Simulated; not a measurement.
# I(V) of Ag(100) / 3 layers LiH / Au(100), part 2 of 2

Aim: the current through Ag(100) / 3 layers LiH / Au(100) against voltage, with the density solved under bias.

unnamed code; plane-wave DFT, PBE+D3(BJ), PAW files; relaxation of a short slab with its lowest layers held; PAW set soft_1 (the session's first sound run).

So far. Step 2 (Relaxation of a short slab): One spacing between layers goes from 2.90 Å at the start to 1.79 Å. The largest force component on a free atom ends at 0.0042 eV/Å, under the tolerance of 0.03, after 16 steps.

**3. Current against voltage**

Bulk layers are now laid under and over the relaxed middle, so that the leads repeat exactly. The density is solved on a 7×7 mesh with one point along the slab's normal, since vacuum closes the cell; the transmission takes a finer 20×20 mesh, because tunnelling weighs small parts of the zone. The current is taken at 300 K, and the energy step of 0.036 eV resolves that Fermi function; the density is filled with the wider smearing of 0.1 eV, which the coarser mesh needs. The outer part of each lead acts as a reservoir. Both signs of the bias are run because the two electrodes differ.

This step: plane-wave DFT, PBE, PAW files; density and current solved under bias between two reservoirs (Landauer), middle relaxed in a short slab, bulk layers laid on; PAW set soft_1.

System of this step: Ag(100) / 3 layers LiH / Au(100). The cell holds 31 atoms: 13 Ag, 3 H, 3 Li and 12 Au. Cell: a = 2.889 Å, b = 2.889 Å, c = 68.564 Å, α = 90.0°, β = 90.0°, γ = 90.0°. It derives from LiH and Ag and Au. Regions: left lead, 13 atoms (13 Ag); barrier, 6 atoms (3 H and 3 Li); right lead, 12 atoms (12 Au). Vacuum lies along c.

Input file input.yaml:

```yaml
crystal:
  lattice:
    - [2.8893797293, 0.0, 0.0]
    - [0.0, 2.8893797293, 0.0]
    - [0.0, 0.0, 68.5641198709]
  atoms:
    - { symbol: Ag, position: [0.0, 0.0, 0.1020942151] }
    - { symbol: Ag, position: [0.5, 0.5, 0.1318925995] }
    - { symbol: Ag, position: [0.0, 0.0, 0.1616909839] }
    - { symbol: Ag, position: [0.5, 0.5, 0.1914893683] }
    - { symbol: Ag, position: [0.0, 0.0, 0.2212877527] }
    - { symbol: Ag, position: [0.5, 0.5, 0.2510861371] }
    - { symbol: Ag, position: [0.0, 0.0, 0.2808845215] }
    - { symbol: Ag, position: [0.5, 0.5, 0.3106829059] }
    - { symbol: Ag, position: [0.0, 0.0, 0.3404812903] }
    - { symbol: Ag, position: [0.5, 0.5, 0.3702796747] }
    - { symbol: Ag, position: [0.0, 0.0, 0.4000780591] }
    - { symbol: Ag, position: [0.5, 0.5, 0.430140129] }
    - { symbol: Ag, position: [0.0, 0.0, 0.4598474339] }
    - { symbol: H, position: [0.0, 0.0, 0.4886108878] }
    - { symbol: Li, position: [0.5, 0.5, 0.488011731] }
    - { symbol: H, position: [0.5, 0.5, 0.5167780286] }
    - { symbol: Li, position: [0.0, 0.0, 0.5163754753] }
    - { symbol: H, position: [0.0, 0.0, 0.5444686149] }
    - { symbol: Li, position: [0.5, 0.5, 0.5453286517] }
    - { symbol: Au, position: [0.0, 0.0, 0.5713665134] }
    - { symbol: Au, position: [0.5, 0.5, 0.6016578072] }
    - { symbol: Au, position: [0.0, 0.0, 0.6312826049] }
    - { symbol: Au, position: [0.5, 0.5, 0.6609074027] }
    - { symbol: Au, position: [0.0, 0.0, 0.6905322005] }
    - { symbol: Au, position: [0.5, 0.5, 0.7201569983] }
    - { symbol: Au, position: [0.0, 0.0, 0.749781796] }
    - { symbol: Au, position: [0.5, 0.5, 0.7794065938] }
    - { symbol: Au, position: [0.0, 0.0, 0.8090313916] }
    - { symbol: Au, position: [0.5, 0.5, 0.8386561894] }
    - { symbol: Au, position: [0.0, 0.0, 0.8682809872] }
    - { symbol: Au, position: [0.5, 0.5, 0.8979057849] }
kpoints:
  mp_grid: { grid: [7, 7, 1] }
hamiltonian:
  xc: pbe
  pseudopotentials: { kind: paw, paw: { folder: soft_1 } }
scf:
  occupations: { method: fermi_dirac, width: 0.1 }
  max_iter: 80
output:
  current_voltage:
    leads: [[4, 6], [25, 27]]
    bias: [0.5, -0.5, 1.0, -1.0]
    kmesh: [20, 20]
    de: 0.036
    electrode_ends: [12, 19]
  write_potential: true
  write_density: true
  volumetric_format: npy
  elf: true
```

On the command line:

```bash
> dft run input.yaml --threads 4 --pin off --max-ram 15360MiB --backend cpu --events-out ev --progress --plain --runs-dir out
```

Numbers of over 12 decimals in the logs are rounded to 6 here.

Log:

```text
[...]
Crystal: 31 atoms, lattice volume = 572.409 Å³
Basis set: ecut = 420 eV, 11129 PW (Γ)
Bands: 293, of which v1, the nominal top of the filled ones, is band 244 counted from 1 (243 counted from 0)
Symmetry: 8 space group operations
[...]
k-points: 10 of 49
[...]
SCF iter   1: F=—  HF=-257168.299965 eV  |F-HF|=—  |Δ(HF+E_count)|=         —  Δρ=7.32e-2  dr2=6.71e2  ethr=3.10e-3  ⟨swp⟩=6.6  Hψ=11089  notcnv=0  defer=103
[...]
SCF iter  12: F=-257155.533005 eV  HF=-257155.533005 eV  |F-HF|=1.50e-8  |Δ(HF+E_count)|=   1.16e-9  Δρ=2.40e-6  dr2=3.37e-8  ethr=2.05e-11  ⟨swp⟩=14.6  Hψ=13725  notcnv=0
SCF 1 converged in 12 iterations: F = -257155.533005 eV  dr2 = 3.37e-8
[...]
bias +0 V, iteration  1: dr2 1.07e-1 eV, mean Fermi level 13.5051 eV
bias +0 V, iteration  2: dr2 8.74e-3 eV, mean Fermi level 13.4984 eV
bias +0 V, iteration  3: dr2 1.76e-4 eV, mean Fermi level 13.5022 eV
bias +0 V, iteration  4: dr2 3.77e-5 eV, mean Fermi level 13.5030 eV
bias +0 V, iteration  5: dr2 2.39e-6 eV, mean Fermi level 13.5034 eV
bias +0 V, iteration  6: dr2 2.00e-7 eV, mean Fermi level 13.5037 eV
bias +0 V, iteration  7: dr2 1.23e-8 eV, mean Fermi level 13.5038 eV
bias +0.5 V, iteration  1: dr2 3.73e1 eV, mean Fermi level 13.5025 eV
bias +0.5 V, iteration  2: dr2 4.71e0 eV, mean Fermi level 13.4999 eV
bias +0.5 V, iteration  3: dr2 4.42e-2 eV, mean Fermi level 13.4984 eV
bias +0.5 V, iteration  4: dr2 2.30e-4 eV, mean Fermi level 13.4973 eV
bias +0.5 V, iteration  5: dr2 1.87e-5 eV, mean Fermi level 13.4974 eV
bias +0.5 V, iteration  6: dr2 1.89e-5 eV, mean Fermi level 13.4975 eV
bias +0.5 V, iteration  7: dr2 4.32e-7 eV, mean Fermi level 13.4975 eV
bias +0.5 V, iteration  8: dr2 4.69e-8 eV, mean Fermi level 13.4975 eV
bias -0.5 V, iteration  1: dr2 2.07e-3 eV, mean Fermi level 13.5073 eV
bias -0.5 V, iteration  2: dr2 5.97e-5 eV, mean Fermi level 13.5078 eV
bias -0.5 V, iteration  3: dr2 4.73e-6 eV, mean Fermi level 13.5079 eV
bias -0.5 V, iteration  4: dr2 5.45e-6 eV, mean Fermi level 13.5082 eV
bias -0.5 V, iteration  5: dr2 2.07e-7 eV, mean Fermi level 13.5081 eV
bias -0.5 V, iteration  6: dr2 2.96e-8 eV, mean Fermi level 13.5081 eV
bias +1 V, iteration  1: dr2 5.75e-3 eV, mean Fermi level 13.4951 eV
bias +1 V, iteration  2: dr2 1.41e-4 eV, mean Fermi level 13.4923 eV
bias +1 V, iteration  3: dr2 2.04e-5 eV, mean Fermi level 13.4923 eV
bias +1 V, iteration  4: dr2 3.27e-5 eV, mean Fermi level 13.4927 eV
bias +1 V, iteration  5: dr2 7.08e-7 eV, mean Fermi level 13.4925 eV
bias +1 V, iteration  6: dr2 1.71e-7 eV, mean Fermi level 13.4924 eV
bias +1 V, iteration  7: dr2 8.91e-9 eV, mean Fermi level 13.4925 eV
bias -1 V, iteration  1: dr2 5.62e-3 eV, mean Fermi level 13.5124 eV
bias -1 V, iteration  2: dr2 1.29e-3 eV, mean Fermi level 13.5135 eV
bias -1 V, iteration  3: dr2 5.04e-5 eV, mean Fermi level 13.5133 eV
bias -1 V, iteration  4: dr2 2.81e-5 eV, mean Fermi level 13.5140 eV
bias -1 V, iteration  5: dr2 1.68e-6 eV, mean Fermi level 13.5137 eV
bias -1 V, iteration  6: dr2 1.26e-7 eV, mean Fermi level 13.5137 eV
bias -1 V, iteration  7: dr2 2.72e-8 eV, mean Fermi level 13.5137 eV
transmission: 279 of 2772 steps passed
transmission: 558 of 2772 steps passed
[...]
transmission: 2772 of 2772 steps passed
[...]
SCF converged after 12 iterations
Free energy (F): -257155.533005 eV
[...]
Internal energy: -257155.353154 eV  (E = F + TS)
E sigma→0 (E₀):  -257155.443079 eV
Entropy (-TS):   -0.179851 eV (-5.802 meV/atom)
Fermi energy:    13.498948 eV
[...]
--- Band table (eV; the first three rows and the last of 10) ---
  k-point 0: bands = [... 240 lower, 11.3844, 11.3844, 11.4365, 11.4479, 11.6711, 11.6711, 11.7302, 11.8386, ... 45 higher]
  k-point 1: bands = [... 240 lower, 11.3759, 11.4355, 11.5363, 11.6245, 11.6794, 11.8283, 11.9071, 12.1284, ... 45 higher]
  k-point 2: bands = [... 240 lower, 11.5171, 11.5900, 11.5982, 11.7282, 12.1882, 12.4289, 13.0974, 13.3462, ... 45 higher]
  k-point 9: bands = [... 240 lower, 15.3686, 15.6626, 15.7704, 15.7815, 15.9774, 16.0720, 16.1382, 16.3260, ... 45 higher]
--- Current–voltage curve ---
  leads      : [4, 6] from 7.00 to 27.43 and [25, 27] from 41.25 to 61.56 Å, reservoirs outside 20.00 and 48.64
  electrodes : end at 31.53 and 39.18 Å
  density    : 315 bands, filled at a thermal energy of 1.000e-1 eV; current at 300 K
  bias (V)   current (A)   every other point   every other energy   edges, levels   drop (V)   electrons moved   misfit (meV)   iterations
        +0      0.0000e0            0.0000e0             0.0000e0        0.0000e0     +0.000            0.00e0           69.7   7
      +0.5     4.9509e-6           4.9586e-6            4.9517e-6      3.6466e-11     +0.451           5.56e-3           68.3   8
      -0.5    -4.9259e-6          -4.9346e-6           -4.9267e-6      3.6984e-10     -0.449          -5.59e-3           68.6   6
        +1     9.8741e-6           9.8751e-6            9.8738e-6      3.3891e-11     +0.903           1.10e-2           67.3   7
        -1    -9.7855e-6          -9.8037e-6           -9.7845e-6      1.6587e-10     -0.897          -1.13e-2           67.4   7
  At 0 V the conductance is 9.9057e-6 S, 1.1865e14 S/m².
```

Run time: 21 min. Hardware: 4 threads of Arm Neoverse V1, shared host; peak memory 4.6 GiB; 76 min of CPU time.

This step gave:

| Property | Result |
| --- | --- |
| free energy | -257155.5330 eV |
| energy at zero smearing | -257155.4431 eV |
| Fermi energy | 13.50 eV |
| conductance at 0 V | 1.19e14 S/m² |
| conductance at 0 V per cell | 0.1278 G₀ |
| current at 0.5 V | 4.95e-6 A |
| voltage drop at 0.5 V | 0.4509 V |
| current at -0.5 V | -4.93e-6 A |
| voltage drop at -0.5 V | -0.4488 V |
| current at 1 V | 9.87e-6 A |
| voltage drop at 1 V | 0.9035 V |
| current at -1 V | -9.79e-6 A |
| voltage drop at -1 V | -0.8971 V |
| cell area | 8.349 Å² |
| I/V at the lowest positive bias, per cell | 0.1278 G₀ |

Cell area 8.349 Å². Table of current through one cell, I by bias:

| bias (V) | current through one cell, I (μA) |
| --- | --- |
| -1.000 | -9.79 |
| -0.500 | -4.93 |
| 0.000 | 0 |
| 0.500 | 4.95 |
| 1.000 | 9.87 |

Curves for up to five of the biases; the window between the two Fermi levels is ±V/2. Transmission per spin, zone mean against energy, zero at the mean Fermi level; read off at these points:

| energy (eV) | 0 V | 0.5 V | -0.5 V | 1 V | -1 V |
| --- | --- | --- | --- | --- | --- |
| -0.792 | - | - | - | 0.113 | 0.105 |
| -0.684 | - | - | - | 0.114 | 0.107 |
| -0.576 | - | - | - | 0.116 | 0.110 |
| -0.468 | - | 0.118 | 0.116 | 0.118 | 0.113 |
| -0.324 | - | 0.120 | 0.119 | 0.121 | 0.117 |
| -0.216 | 0.124 | 0.123 | 0.121 | 0.123 | 0.119 |
| -0.108 | 0.125 | 0.125 | 0.125 | 0.125 | 0.123 |
| 0.000 | 0.128 | 0.128 | 0.128 | 0.127 | 0.126 |
| 0.108 | 0.130 | 0.129 | 0.130 | 0.130 | 0.129 |
| 0.216 | 0.133 | 0.133 | 0.133 | 0.132 | 0.132 |
| 0.324 | - | 0.136 | 0.136 | 0.133 | 0.136 |
| 0.468 | - | 0.140 | 0.141 | 0.138 | 0.141 |
| 0.576 | - | - | - | 0.140 | 0.144 |
| 0.684 | - | - | - | 0.143 | 0.149 |
| 0.792 | - | - | - | 0.145 | 0.153 |

Open channels of the leads at 0 V, zone mean against energy, zero at the Fermi level:

| energy (eV) | channels left | channels right |
| --- | --- | --- |
| -0.288 | 0.892 | 0.902 |
| -0.252 | 0.892 | 0.912 |
| -0.216 | 0.892 | 0.922 |
| -0.180 | 0.912 | 0.932 |
| -0.144 | 0.912 | 0.932 |
| -0.108 | 0.932 | 0.943 |
| -0.072 | 0.932 | 0.953 |
| -0.036 | 0.932 | 0.953 |
| 0.000 | 0.932 | 0.953 |
| 0.036 | 0.932 | 0.953 |
| 0.072 | 0.932 | 0.963 |
| 0.108 | 0.932 | 0.953 |
| 0.144 | 0.922 | 0.963 |
| 0.180 | 0.932 | 0.963 |
| 0.216 | 0.932 | 0.963 |
| 0.252 | 0.932 | 0.983 |
| 0.288 | 0.932 | 0.983 |

The Hartree potential energy less that at 0 V, planar mean by z:

| z (Å) | 0.5 V (eV) | -0.5 V (eV) | 1 V (eV) | -1 V (eV) |
| --- | --- | --- | --- | --- |
| 0 | -0.0067 | 0.00653 | -0.0155 | 0.0106 |
| 5 | 0.213 | -0.211 | 0.424 | -0.424 |
| 10 | 0.237 | -0.237 | 0.473 | -0.473 |
| 15 | 0.228 | -0.227 | 0.456 | -0.453 |
| 20 | 0.216 | -0.215 | 0.433 | -0.428 |
| 25 | 0.217 | -0.218 | 0.436 | -0.436 |
| 30 | 0.210 | -0.213 | 0.421 | -0.425 |
| 35 | 0.00222 | 6.1e-5 | 0.0147 | 0.00582 |
| 40 | -0.227 | 0.224 | -0.452 | 0.448 |
| 45 | -0.233 | 0.230 | -0.467 | 0.461 |
| 50 | -0.230 | 0.229 | -0.461 | 0.458 |
| 55 | -0.240 | 0.241 | -0.484 | 0.480 |
| 60 | -0.249 | 0.251 | -0.498 | 0.501 |
| 65 | -0.165 | 0.166 | -0.334 | 0.329 |

Electrostatic potential energy in the ca plane at fractional y = 0.000, with atoms of Ag and H and Li and Au within 0.2 Å of it. With pseudopotentials it is smooth inside the atoms' cores, unlike the true potential.

Ten even steps from '0' (-30 eV) to '9' (16 eV), each cell a mean:
```
99953553699999734535874798522699548610004899
99974335899999853347999999867899999841037999
99998778999999987789999999999999999986679999
99999999999999999999999999999999999999999999
99999889999999998899999999999999999998889999
99986446999999974468999999888999999863358999
99963334799999743336987898644799878720015999
99953763699999636734861598401688327500003899
```
Columns run along c (16.0 Å, from fractional 0.37 to 0.60 of the cell; values clipped at the 3rd and 97th percentile), rows up along a (2.9 Å). Atoms in or near the plane, at fractional coordinates: Ag at (0.40, 0.00), Ag at (0.46, 0.00), H at (0.49, 0.00), Li at (0.52, 0.00), H at (0.54, 0.00), Au at (0.57, 0.00).

ELF in the ca plane at fractional y = 0.000, with atoms of Ag and H and Li and Au within 0.2 Å of it. It is the smooth field of the valence electrons, not physical close to the nuclei.

Ten even steps from '0' (0.32 × 1e-1) to '9' (9.99 × 1e-1), each cell a mean:
```
11124664211111246642289982186039995246653210
11123443111111124432269961000027984234442111
11111221111111112221135420000012442223321111
11111111111111111111111100000000011122211111
11111111111111111111112210000001221222221111
11112332111111123321258741000015763234432111
11124553211111235542279982043038995245543211
11135774211111247752289982398139996346754210
```
Columns run along c (16.0 Å, from fractional 0.37 to 0.60 of the cell), rows up along a (2.9 Å). Atoms in or near the plane, at fractional coordinates: Ag at (0.40, 0.00), Ag at (0.46, 0.00), H at (0.49, 0.00), Li at (0.52, 0.00), H at (0.54, 0.00), Au at (0.57, 0.00).

Valence density in the ca plane at fractional y = 0.000, with atoms of Ag and H and Li and Au within 0.2 Å of it. It is the smooth field of the valence electrons, not physical close to the nuclei.

Values in e/Å³, 5 rows by 16 columns, each cell a mean:
```
 0  0  4  8  0  0  3  9  0  1  1  1  0  1  6  4
 0  0  0  1  0  0  0  1  0  0  0  0  0  0  1  1
 0  0  0  0  0  0  0  0  0  0  0  0  0  0  0  0
 0  0  1  2  0  0  1  2  0  0  0  0  0  0  2  1
 0  0  6 11  0  0  4 12  1  1  1  3  0  1  8  5
```
Columns run along c (16.0 Å, from fractional 0.36 to 0.59 of the cell), rows up along a (2.9 Å). Atoms in or near the plane, at fractional coordinates: Ag at (0.40, 0.00), Ag at (0.46, 0.00), H at (0.49, 0.00), Li at (0.52, 0.00), H at (0.54, 0.00), Au at (0.57, 0.00).

The biased cycles converged, and the potential of a lead differs from one period to the next by at most 70 meV, more than the few hundredths of an eV wanted.

By hand: at 1 V the transmission averages 0.127 per spin between −V/2 and V/2, so I ≈ G0 T V = 7.748×10⁻⁵ S × 0.127 × 1 V = 9.9e-6 A, against 9.9e-6 A from the program's sum.

**4. Differences of the sweep**

This step: plane-wave DFT, PBE, PAW files; density and current solved under bias between two reservoirs (Landauer), differences of the sweep; PAW set soft_1.

The dI/dV by differences by bias:

| bias (V) | dI/dV by differences (G0 a cell) |
| --- | --- |
| -0.750 | 0.125 |
| -0.250 | 0.127 |
| 0.250 | 0.128 |
| 0.750 | 0.127 |

Rectification, by row:

| \|V\| (V) | I(+V) / \|I(-V)\| |
| --- | --- |
| 0.5 | 1.005 |
| 1 | 1.009 |

**5. Summary of results**

* conductance at 0 V: 1.2e14 S/m²
* current density at -1 V: -1.17e14 A/m²
* current density at -0.5 V: -5.90e13 A/m²
* current density at 0.5 V: 5.93e13 A/m²
* current density at 1 V: 1.18e14 A/m²
* voltage drop at 1 V: 0.903 V

**Reading.** The junction passes 1.2e14 A/m² at 1 V and has a conductance of 1.2e14 S/m² at 0 V. With 0.13 G0 per surface cell the junction lies between tunnelling and contact. 90.3 % of the bias falls between the cuts in the two leads at 1 V, the rest at the reservoirs. From 0.5 to 1 V in size, I/V changes by a factor of 1.00 on the positive branch (near linear) and 0.99 on the negative one (near linear). At ±1 V the two directions differ by 0.90 % (0.73 % on the half mesh), too little to show a rectification. The leads' potential fails to repeat by up to 70 meV, more than the few hundredths of an eV wanted. On every other k-point the current differs by up to 0.19 % (at -1 V), a sign, though no proof, that the mesh serves. So thin a layer is no tunnel barrier yet. Spin-orbit coupling is left out, which matters for Au. The LiH is strained by 0.078 % in plane.

[Logs are printed without paths, hosts, clocks, repeated set-up lines and the standing remarks that a program may print on its own settings, such as how far it seeks lower states.]

[Hosts, paths, dates, database ids (printed as entryN), source tags and the programs' standing remarks are cut or masked in the printed files.]
